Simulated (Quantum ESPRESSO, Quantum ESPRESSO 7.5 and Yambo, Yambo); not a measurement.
# Local fields in the dielectric function of LuBi2O4Cl (P4/mmm)

Wanted: the dielectric function of LuBi2O4Cl (P4/mmm), with cost.

Method: PBEsol and many-body steps on it, plane waves, in Quantum ESPRESSO 7.5 and Yambo 5.3.0.

## Step 1: Starting point

It takes space group P4/mmm (No. 123, tetragonal). The conventional cell has a = 3.823 Å, b = 3.823 Å, c = 8.856 Å, α = 90.00°, β = 90.00°, γ = 90.00°. Lu has 8 O at 2.34 Å nearest. Nearest to Bi lie 4 O at 2.23 Å. Cl has 8 Bi at 3.33 Å nearest. O has 2 Bi at 2.23 Å and 2 Lu at 2.34 Å nearest. Farther neighbours and most contacts between anions are not listed.

The cell and positions come from the Crystallography Open Database and are kept as given unless a step says otherwise. Spin-orbit coupling is left out unless a step names it.

## Step 2: Empty states on the mesh, 4×4×2 mesh, 170 bands

This step: Quantum ESPRESSO 7.5; DFT, PBEsol, plane waves, norm-conserving pseudopotentials.

The sums over transitions need many empty states on a uniform mesh; this step solves for them.

The input, pw.in:

```
&control
  calculation = 'nscf'
  prefix = 'x'
  outdir = 'o'
  pseudo_dir = 'pseudo'
/
&system
  ibrav = 0
  nat = 8
  ntyp = 4
  ecutwfc = 92.0
  nbnd = 170
  force_symmorphic = .true.
/
&electrons
  conv_thr = 1e-9
  electron_maxstep = 80
  diago_full_acc = .true.
  diago_thr_init = 5e-6
/
ATOMIC_SPECIES
  Lu 174.97 Lu.upf
  Bi 208.98 Bi.upf
  Cl 35.45 Cl.upf
  O 15.999 O.upf
CELL_PARAMETERS angstrom
  3.8232000000 0.0000000000 0.0000000000
  0.0000000000 3.8232000000 0.0000000000
  0.0000000000 0.0000000000 8.8560000000
ATOMIC_POSITIONS crystal
  Lu 0.0000000000 0.0000000000 0.0000000000
  Bi 0.5000000000 0.5000000000 0.7193000000
  Bi 0.5000000000 0.5000000000 0.2807000000
  Cl 0.0000000000 0.0000000000 0.5000000000
  O 0.5000000000 0.0000000000 0.8480000000
  O 0.0000000000 0.5000000000 0.8480000000
  O 0.5000000000 0.0000000000 0.1520000000
  O 0.0000000000 0.5000000000 0.1520000000
K_POINTS automatic
  4 4 2 0 0 0
```

The run is started by

```
$ OMP_NUM_THREADS=1 mpirun -n 8 pw.x -nk 4 -in pw.in > pw.out
```

The log of the run:

```text
Program PWSCF v.7.5 starts

     This program is part of the open-source Quantum ESPRESSO suite
     for quantum simulation of materials; please cite
         "P. Giannozzi et al., J. Phys.:Condens. Matter 21 395502 (2009);
         "P. Giannozzi et al., J. Phys.:Condens. Matter 29 465901 (2017);
         "P. Giannozzi et al., J. Chem. Phys. 152 154105 (2020);
     in publications or presentations arising from this work. More details at

     Atomic positions and unit cell read from directory:
     o/x.save/

     Message from routine setup:
[...]
-141.4544-141.4544 -79.4995 -79.4994 -79.4810 -79.4810 -79.4810 -79.4809
[...]
25.6287  26.0879  27.1125  27.1607  27.2001  27.9239  28.3520  28.4032
     [... 10 further rows ...]
    55.3691  55.8378  56.2963  56.4785  56.5459  56.5816  57.1278  57.7054
    58.1032  58.2096

          k = 0.0000 0.2500-0.2159 ( 13004 PWs)   bands (ev):

     [... further k-points ...]

     highest occupied, lowest unoccupied level (ev):    11.2274   12.3526

     XML data file, pseudopotentials, collected wavefunctions

=------------------------------------------------------------------------------=
   JOB DONE.
=------------------------------------------------------------------------------=
```

Elapsed: 46 s, on 8 MPI ranks of Arm Neoverse V1, shared host; peak memory 1.3 GiB; 6.1 min of CPU time.

Numbers from this step:

```yaml
gap: 1.125 eV
k_of_the_valence_top: -0.5, -0.5, 0
k_of_the_conduction_bottom: 0, 0, 0
least_direct_gap: 1.513 eV
k_points_computed: 12
lowest_point_of_the_top_converged_band_above_the_valence_top: 46.08 eV
```

On this mesh the gap is 1.125 eV.

The density comes from a self-consistent run that is not shown.

## Step 3: Conversion and set-up

This step: Yambo 5.3.0; conversion and set-up on PBEsol, plane waves, norm-conserving pseudopotentials.

The states are converted to the many-body program's format and the q mesh is built.

The run is started by

```
$ (cd o/x.save; p2y > p2y.log; mv SAVE ../..); yambo > setup.log
```

The log of the run:

```text
 Yambo, version 5.3.0

 [02] CORE Variables Setup
 =========================

  [02.01] Unit cells
  ==================

  Cell kind             :  Unknown
  Atoms in the cell     :  Lu  Bi  Cl  O
  number of Lu atoms    :  1
  number of Bi atoms    :  2
  number of Cl atoms    :  1
  number of O  atoms    :   4

  List of atomic masses
  Mass of Lu    :  174.9700
  Mass of Bi    :  208.9800
  Mass of Cl    :  35.45000
  Mass of O     :  15.99900

  List of atomic coordinates    : [cc]
  Lu1       :  0.000000  0.000000  0.000000  order 1
[...]
K/Q-points units:
 rlu = crystal or reduced units; cc = cartesian coordinates; iku = interal k-units

 Q [ 1]         [rlu]:  0.000000  0.000000  0.000000
 Q [ 2]         [rlu]:  0.000000  0.000000 -0.500000
 Q [ 3]         [rlu]:  0.000000  0.250000  0.000000
[...]
Q [ 8]         [rlu]:  0.250000  0.250000 -0.500000
 Q [ 9]         [rlu]:  0.250000 -0.500000  0.000000
 Q [10]         [rlu]:  0.250000 -0.500000 -0.500000
 Q [11]         [rlu]: -0.500000 -0.500000  0.000000
 Q [12]         [rlu]: -0.500000 -0.500000 -0.500000

  [03.01] X indexes
  =================

   [03.01.01] Sigma indexes
   ========================

 [06] Game Over & Game summary
```

## Step 4: RPA response with local fields

The response function is computed on a frequency grid, with local fields up to the given cutoff.

This step: RPA response with local fields on PBEsol, plane waves, norm-conserving pseudopotentials.

The input, optics1.in:

```
optics
chi
dipoles
Chimod= "HARTREE"
% QpntsRXd
 1 | 4 |
%
% BndsRnXd
 1 | 170 |
%
NGsBlkXd= 3 Ry
% EnRngeXd
 0 | 30 | eV
%
% DmRngeXd
 0.2 | 0.2 | eV
%
ETStpsXd= 301
% LongDrXd
 1 | 0 | 0 |
%
```

The run is started by

```
$ OMP_NUM_THREADS=1 mpirun -n 8 yambo -F optics1.in -J optics1 -C optics1 > optics1.log
```

The log of the run:

```text
 Yambo, version 5.3.0

 [02] CORE Variables Setup
 =========================

  [... cell, symmetries and grids as in the set-up ...]

  [02.05] Energies & Occupations
  ==============================

  [X] === General ===
  [X] Electronic Temperature                        :  0.000000  0.000000 [eV K]
  [X] Bosonic    Temperature                        :  0.000000  0.000000 [eV K]
  [X] Finite Temperature mode                       : no
  [X] El. density                                   :  0.78797E+24 [cm-3]
  [X] Fermi Level                                   :  11.22736 [eV]

  [X] === Gaps and Widths ===
  [X] Conduction Band Min                           :  1.125206 [eV]
  [X] Valence Band Max                              :  0.000000 [eV]
  [X] Filled Bands                                  :   51
  [X] Empty Bands                                   :   52  170
  [X] Direct Gap                                    :  1.513456 [eV]
  [X] Direct Gap localized at k                     :  1
  [X] Indirect Gap                                  :  1.125206 [eV]
  [X] Indirect Gap between kpts                     :  11   1
  [X] Last valence band width                       :  0.821391 [eV]
  [X] 1st conduction band width                     :  2.771404 [eV]

 [03] Transferred momenta grid and indexing
 ==========================================

 IBZ Q-points                                      :  12
 BZ  Q-points                                      :   32

 K/Q-points units:
 rlu = crystal or reduced units; cc = cartesian coordinates; iku = interal k-units

 Q [ 1]         [rlu]:  0.000000  0.000000  0.000000
 Q [ 2]         [rlu]:  0.000000  0.000000 -0.500000
 Q [ 3]         [rlu]:  0.000000  0.250000  0.000000
 Q [ 4]         [rlu]:  0.000000  0.250000 -0.500000
 Q [ 5]         [rlu]:  0.000000 -0.500000  0.000000
 Q [ 6]         [rlu]:  0.000000 -0.500000 -0.500000
 Q [ 7]         [rlu]:  0.250000  0.250000  0.000000
 Q [ 8]         [rlu]:  0.250000  0.250000 -0.500000
 Q [ 9]         [rlu]:  0.250000 -0.500000  0.000000
 Q [10]         [rlu]:  0.250000 -0.500000 -0.500000
 Q [11]         [rlu]: -0.500000 -0.500000  0.000000
 Q [12]         [rlu]: -0.500000 -0.500000 -0.500000

 [04] Dipoles
 ============

  [04.01] Setup: observables and procedures
  =========================================

  [WARNING] [x,Vnl] slows the Dipoles computation. To neglect it rename the ns.kb_pp file

  [WARNING] [r,Vnl^pseudo] included in position and velocity dipoles.

  [WARNING] In case H contains other non local terms, these are neglected

 [05] Optics
 ===========

 [SLK-Inversion]  Pools        :  2
 [SLK-Inversion]  BLACS grid   :  2  2

 [SLK-Inversion]  Pools        :  2
 [SLK-Inversion]  BLACS grid   :  2  2

 [SLK-Inversion]  Pools        :  2
 [SLK-Inversion]  BLACS grid   :  2  2

 [SLK-Inversion]  Pools        :  2
 [SLK-Inversion]  BLACS grid   :  2  2

 [08] Game Over & Game summary
```

Numbers from this step:

| Item | Value |
| --- | --- |
| ε at zero frequency | 6.108 |
| the same without local fields | 6.650 |
| loss peak | 21.8 eV |

The static value is 6.11.

The ε₂ has structure finer than the step of the table below, so its rows give means over 1 eV, whole bins alone (the curve runs from 0 to 30 eV). Peaks (eV: height): HARTREE 4.3: 5.84, 5.7: 10.2; no local fields 4.3: 6.46, 5.7: 11.9.

Broadening 0.2 eV; field along x. Table of ε₂ by energy; means over each step:

```tsv
energy (eV)	HARTREE	no local fields
1	0.244	0.265
2	0.772	0.797
3	1.86	1.93
4	3.85	4.20
5	5.78	6.65
6	9.08	10.2
7	5.37	5.74
8	3.59	4.00
9	3.15	3.53
10	2.73	3.14
11	2.27	2.78
12	2.07	2.40
13	1.78	2.12
14	1.71	2.28
15	1.58	1.61
16	1.29	1.29
17	1.15	1.22
18	1.07	1.14
19	0.919	1.01
20	0.920	0.883
21	0.739	0.685
22	0.608	0.555
23	0.513	0.414
24	0.466	0.392
25	0.472	0.399
26	0.513	0.545
27	0.482	0.548
28	0.532	0.547
29	0.432	0.458
```

The loss function, HARTREE has structure finer than the step of the table below, so its rows give means over 1 eV, whole bins alone (the curve runs from 0 to 30 eV). Peaks (eV: height): 17.0: 0.922, 18.7: 0.985, 21.8: 1.15, 28.1: 0.747.

Broadening 0.2 eV; field along x. The loss function, HARTREE by energy loss; means over each step:

energy loss (eV), loss function, HARTREE and a bar:
```
        1       0.01 
        2       0.02 
        3       0.03 #
        4       0.05 #
        5       0.07 ##
        6       0.10 ###
        7       0.19 #####
        8       0.28 #######
        9       0.32 #########
       10       0.36 ##########
       11       0.43 ############
       12       0.48 #############
       13       0.55 ###############
       14       0.54 ###############
       15       0.63 #################
       16       0.73 ####################
       17       0.81 ######################
       18       0.85 #######################
       19       0.89 ########################
       20       0.96 ##########################
       21       1.06 #############################
       22       1.09 ##############################
       23       1.01 ############################
       24       0.76 #####################
       25       0.65 ##################
       26       0.65 ##################
       27       0.62 #################
       28       0.68 ###################
       29       0.67 ##################
```

The Im eps has structure finer than the step of the table below, so its rows give means over 1 eV, whole bins alone (the curve runs from 0 to 30 eV). Peaks (eV: height): HARTREE 6.9: 6.73, 11.1: 3.65; no local fields 5.8: 7.58, 9.9: 4.45.

Broadening 0.2 eV; momentum transfer q number 2. The Im eps by energy; means over each step:

```tsv
energy (eV)	HARTREE	no local fields
1	0.128	0.164
2	0.386	0.473
3	0.580	0.786
4	1.47	2.14
5	2.65	3.93
6	5.23	7.04
7	5.82	5.51
8	3.94	3.72
9	2.75	3.49
10	3.11	4.19
11	3.22	3.67
12	2.74	2.96
13	1.71	1.87
14	1.25	1.58
15	1.05	1.25
16	1.01	1.22
17	0.959	1.13
18	0.809	0.977
19	0.796	1.00
20	0.792	0.945
21	0.673	0.816
22	0.637	0.678
23	0.666	0.570
24	0.516	0.495
25	0.536	0.643
26	0.650	0.761
27	0.616	0.590
28	0.590	0.616
29	0.443	0.445
```

The -Im 1/eps, HARTREE has structure finer than the step of the table below, so its rows give means over 1 eV, whole bins alone (the curve runs from 0 to 30 eV). Peaks (eV: height): 13.7: 0.886, 14.9: 0.958, 16.3: 0.899, 17.3: 0.939, 20.4: 0.859, 23.3: 0.786, 28.7: 0.854.

Broadening 0.2 eV; momentum transfer q number 2. The -Im 1/eps, HARTREE by energy loss; means over each step:

```tsv
energy loss (eV)	-Im 1/eps, HARTREE
1	0.00569
2	0.0159
3	0.0180
4	0.0420
5	0.0591
6	0.0919
7	0.148
8	0.258
9	0.301
10	0.277
11	0.294
12	0.362
13	0.574
14	0.783
15	0.882
16	0.821
17	0.837
18	0.848
19	0.735
20	0.802
21	0.764
22	0.714
23	0.718
24	0.684
25	0.530
26	0.588
27	0.700
28	0.715
29	0.768
```

The Im eps has structure finer than the step of the table below, so its rows give means over 1 eV, whole bins alone (the curve runs from 0 to 30 eV). Peaks (eV: height): HARTREE 5.3: 6.60, 6.5: 7.38; no local fields 5.2: 7.70, 6.5: 8.00.

Broadening 0.2 eV; momentum transfer q number 3. Table of Im eps by energy; means over each step:

```tsv
energy (eV)	HARTREE	no local fields
1	0.115	0.137
2	0.177	0.212
3	0.374	0.453
4	1.67	2.16
5	4.97	6.18
6	5.74	6.44
7	6.07	6.31
8	3.98	4.05
9	2.90	3.06
10	2.49	2.92
11	2.14	2.82
12	2.13	2.54
13	1.89	2.23
14	1.85	2.25
15	1.52	1.72
16	1.27	1.28
17	1.23	1.32
18	1.14	1.29
19	1.05	1.16
20	0.962	0.925
21	0.868	0.784
22	0.699	0.605
23	0.581	0.470
24	0.494	0.403
25	0.492	0.430
26	0.536	0.577
27	0.555	0.622
28	0.543	0.575
29	0.431	0.478
```

## Step 5: Independent-particle response

This step: independent-particle response on PBEsol, plane waves, norm-conserving pseudopotentials.

The input, optics2.in:

```
optics
chi
dipoles
Chimod= "IP"
% QpntsRXd
 1 | 1 |
%
% BndsRnXd
 1 | 170 |
%
NGsBlkXd= 1 RL
% EnRngeXd
 0 | 30 | eV
%
% DmRngeXd
 0.2 | 0.2 | eV
%
ETStpsXd= 301
% LongDrXd
 1 | 0 | 0 |
%
```

The run is started by

```
$ OMP_NUM_THREADS=1 mpirun -n 8 yambo -F optics2.in -J optics2 -C optics2 > optics2.log
```

The log of the run:

```text
 Yambo, version 5.3.0

 [02] CORE Variables Setup
 =========================

  [... cell, symmetries and grids as in the set-up ...]

  [02.05] Energies & Occupations
  ==============================

  [X] === General ===
  [X] Electronic Temperature                        :  0.000000  0.000000 [eV K]
  [X] Bosonic    Temperature                        :  0.000000  0.000000 [eV K]
  [X] Finite Temperature mode                       : no
  [X] El. density                                   :  0.78797E+24 [cm-3]
  [X] Fermi Level                                   :  11.22736 [eV]

  [X] === Gaps and Widths ===
  [X] Conduction Band Min                           :  1.125206 [eV]
  [X] Valence Band Max                              :  0.000000 [eV]
  [X] Filled Bands                                  :   51
  [X] Empty Bands                                   :   52  170
  [X] Direct Gap                                    :  1.513456 [eV]
  [X] Direct Gap localized at k                     :  1
  [X] Indirect Gap                                  :  1.125206 [eV]
  [X] Indirect Gap between kpts                     :  11   1
  [X] Last valence band width                       :  0.821391 [eV]
  [X] 1st conduction band width                     :  2.771404 [eV]

 [03] Transferred momenta grid and indexing
 ==========================================

 IBZ Q-points                                      :  12
 BZ  Q-points                                      :   32

 K/Q-points units:
 rlu = crystal or reduced units; cc = cartesian coordinates; iku = interal k-units

 Q [ 1]         [rlu]:  0.000000  0.000000  0.000000
 Q [ 2]         [rlu]:  0.000000  0.000000 -0.500000
 Q [ 3]         [rlu]:  0.000000  0.250000  0.000000
[...]
Q [ 8]         [rlu]:  0.250000  0.250000 -0.500000
 Q [ 9]         [rlu]:  0.250000 -0.500000  0.000000
 Q [10]         [rlu]:  0.250000 -0.500000 -0.500000
 Q [11]         [rlu]: -0.500000 -0.500000  0.000000
 Q [12]         [rlu]: -0.500000 -0.500000 -0.500000

 [04] Dipoles
 ============

  [04.01] Setup: observables and procedures
  =========================================

  [WARNING] [x,Vnl] slows the Dipoles computation. To neglect it rename the ns.kb_pp file

  [WARNING] [r,Vnl^pseudo] included in position and velocity dipoles.

  [WARNING] In case H contains other non local terms, these are neglected

 [05] Optics
 ===========

 [SLK-Inversion]  Pools        :  2
 [SLK-Inversion]  BLACS grid   :  2  2

 [08] Game Over & Game summary
```

Numbers from this step:

```
ε at zero frequency : 6.650
loss peak           : 21.6 eV
```

The static value is 6.65.

Broadening 0.2 eV; field along x. Table of ε₂, IP by energy; read off at these points:

```tsv
energy (eV)	ε₂, IP
0.0	0.195
1.0	0.246
2.0	1.15
3.0	2.39
4.0	3.58
4.3	6.46
5.0	5.50
5.7	11.9
6.0	9.63
7.0	5.12
8.0	3.54
9.0	3.42
10.0	2.83
11.0	2.52
12.0	2.44
13.0	2.10
14.0	2.28
15.0	1.58
16.0	1.28
17.0	1.08
18.0	1.10
19.0	0.957
20.0	0.922
21.0	0.690
22.0	0.545
23.0	0.401
24.0	0.404
25.0	0.399
26.0	0.575
27.0	0.517
28.0	0.539
29.0	0.420
30.0	0.509
```

## Step 6: RPA response with local fields

This step: RPA response with local fields on PBEsol, plane waves, norm-conserving pseudopotentials.

The input, optics3.in:

```
optics
chi
dipoles
Chimod= "HARTREE"
% QpntsRXd
 1 | 1 |
%
% BndsRnXd
 1 | 170 |
%
NGsBlkXd= 3 Ry
% EnRngeXd
 0 | 30 | eV
%
% DmRngeXd
 0.2 | 0.2 | eV
%
ETStpsXd= 301
% LongDrXd
 0 | 0 | 1 |
%
```

The run is started by

```
$ OMP_NUM_THREADS=1 mpirun -n 8 yambo -F optics3.in -J optics3 -C optics3 > optics3.log
```

The log of the run:

```text
 Yambo, version 5.3.0

 [02] CORE Variables Setup
 =========================

  [... cell, symmetries and grids as in the set-up ...]

  [02.05] Energies & Occupations
  ==============================

  [X] === General ===
  [X] Electronic Temperature                        :  0.000000  0.000000 [eV K]
  [X] Bosonic    Temperature                        :  0.000000  0.000000 [eV K]
  [X] Finite Temperature mode                       : no
  [X] El. density                                   :  0.78797E+24 [cm-3]
  [X] Fermi Level                                   :  11.22736 [eV]

  [X] === Gaps and Widths ===
  [X] Conduction Band Min                           :  1.125206 [eV]
  [X] Valence Band Max                              :  0.000000 [eV]
  [X] Filled Bands                                  :   51
  [X] Empty Bands                                   :   52  170
  [X] Direct Gap                                    :  1.513456 [eV]
  [X] Direct Gap localized at k                     :  1
  [X] Indirect Gap                                  :  1.125206 [eV]
  [X] Indirect Gap between kpts                     :  11   1
  [X] Last valence band width                       :  0.821391 [eV]
  [X] 1st conduction band width                     :  2.771404 [eV]

 [03] Transferred momenta grid and indexing
 ==========================================

 IBZ Q-points                                      :  12
 BZ  Q-points                                      :   32

 K/Q-points units:
 rlu = crystal or reduced units; cc = cartesian coordinates; iku = interal k-units

 Q [ 1]         [rlu]:  0.000000  0.000000  0.000000
 Q [ 2]         [rlu]:  0.000000  0.000000 -0.500000
 Q [ 3]         [rlu]:  0.000000  0.250000  0.000000
[...]
Q [ 8]         [rlu]:  0.250000  0.250000 -0.500000
 Q [ 9]         [rlu]:  0.250000 -0.500000  0.000000
 Q [10]         [rlu]:  0.250000 -0.500000 -0.500000
 Q [11]         [rlu]: -0.500000 -0.500000  0.000000
 Q [12]         [rlu]: -0.500000 -0.500000 -0.500000

 [04] Dipoles
 ============

  [04.01] Setup: observables and procedures
  =========================================

  [WARNING] [x,Vnl] slows the Dipoles computation. To neglect it rename the ns.kb_pp file

  [WARNING] [r,Vnl^pseudo] included in position and velocity dipoles.

  [WARNING] In case H contains other non local terms, these are neglected

 [05] Optics
 ===========

 [SLK-Inversion]  Pools        :  2
 [SLK-Inversion]  BLACS grid   :  2  2

 [08] Game Over & Game summary
```

Numbers from this step:

* ε at zero frequency: 5.574
* the same without local fields: 6.440
* loss peak: 15.5 eV

The static value is 5.57.

The ε₂ has structure finer than the step of the table below, so its rows give means over 1 eV, whole bins alone (the curve runs from 0 to 30 eV). Peaks (eV: height): HARTREE 1.5: 2.10, 6.2: 7.15, 10.5: 4.26; no local fields 1.5: 2.30, 5.6: 9.17, 8.4: 4.42, 10.1: 5.23.

Broadening 0.2 eV; field along z. Table of ε₂ by energy; means over each step:

```tsv
energy (eV)	HARTREE	no local fields
1	0.647	0.737
2	0.784	0.883
3	1.11	1.50
4	2.78	3.64
5	3.84	5.30
6	6.74	8.25
7	5.18	4.90
8	3.83	3.73
9	2.70	3.52
10	3.47	4.90
11	3.46	3.70
12	2.47	2.80
13	1.47	1.68
14	1.31	1.61
15	1.04	1.19
16	0.869	1.07
17	0.905	1.08
18	0.782	0.889
19	0.828	1.07
20	0.707	0.853
21	0.615	0.740
22	0.579	0.712
23	0.591	0.568
24	0.488	0.471
25	0.500	0.630
26	0.604	0.740
27	0.621	0.595
28	0.600	0.611
29	0.442	0.421
```

(Continued in part 2 of 3.)

[Paths, hosts, dates, memory and timing lines, banners, echoed tables and standing remarks are left out of the program output.]

[Logs are printed without paths, hosts, clocks, repeated set-up lines and the standing remarks that a program may print on its own settings, such as how far it seeks lower states.]

[Runs of the session that timed out or met a known fault of the program may be left out.]

[Hosts, paths, dates, database ids (printed as entryN), source tags and the programs' standing remarks are cut or masked in the printed files.]
